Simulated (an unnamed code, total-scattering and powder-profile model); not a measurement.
# A powder scan of AsN2

Simulated profile: kinematic lines, pseudo-Voigt shape with a Gaussian part from the instrument and a Lorentzian part 0.9λ/(D cos θ) + 4ε tan θ from the sample; no absorption or asymmetry.

Set-up: Cu Kα1+Kα2 X-rays, λ = 1.5406 Å (Kα1); 10° to 85° in steps of 0.02°; instrument width H² = U tan²θ + V tan θ + W with U = 0.0221, V = -0.00799, W = 0.00732 deg²; strongest peak 3000 counts, Poisson noise, background 2 % of it at low angle. The phase is pure AsN2. A made-up structure: cell and coordinates come from a PBEsol relaxation of a made-up starting structure. Peaks picked from the smoothed scan:

```
2θ (°)  height  FWHM (°)
26.328    83.2     0.136
31.834    17.1     0.153
37.566    61.0     0.170
41.757   100.0     0.183
45.317     2.2     0.221
50.036    24.5     0.217
54.169    12.6     0.240
61.200    14.6     0.253
64.213     9.7     0.285
66.496     3.7     0.306
70.652    13.5     0.323
72.823     4.5     0.228
78.955     5.7     0.189
80.197     1.6     0.211
```

Picked widths are read at half the prominence, so those of peaks with close neighbours or at the end of the range are artefacts. Each line has a Kα2 partner, which isn't picked apart here.

Q: What cell do the peaks give, and how far can it be trusted?

On tetragonal axes (1/d² = (h² + k²)/a² + l²/c²) the peaks free of neighbours at other d are 26.328° = 110, 31.834° = 002, 37.566° = 200, 41.757° = 112, 45.317° = 211, 50.036° = 202, 54.169° = 220, 61.200° = 310, 64.213° = 222, 70.652° = 312, 78.955° = 204, 80.197° = 400. Least squares on the picked positions gives a = 4.7845 Å, c = 5.6200 Å, r.m.s. 0.0080° in 2θ. The other picked peaks are weak, overlap or lie at the end of the range, and are left out of the fit. Where Kα1 and Kα2 aren't resolved the maximum lies above the Kα1 position, which biases the cell low.

The simulation used a = 4.7854 Å, c = 5.6197 Å in I4/mcm, with microstrain 0.0005; 16 lines above 0.2 % of the strongest lie in the range and 14 maxima were picked. The fitted edges miss the true ones by up to 0.0010 Å.

All indices obey h+k+l=2n, so the lattice is body-centred (I). Further conditions: 0kl: l=2n (conditions on zones mark glide planes, those on rows screw axes). Absences alone leave I4cm, I-4c2 and I4/mcm; intensities must choose among them.

Cost of the run (unnamed code, cell relaxation, PBEsol, AsN2, 6 atoms, k-mesh 8×8×8, cutoff 420 eV): 37 s of wall time on 4 threads of Arm Neoverse N1, shared host.

[Logs are printed without paths, hosts, clocks, repeated set-up lines and the standing remarks that a program may print on its own settings, such as how far it seeks lower states.]

[A formula made up here can match a known compound.]
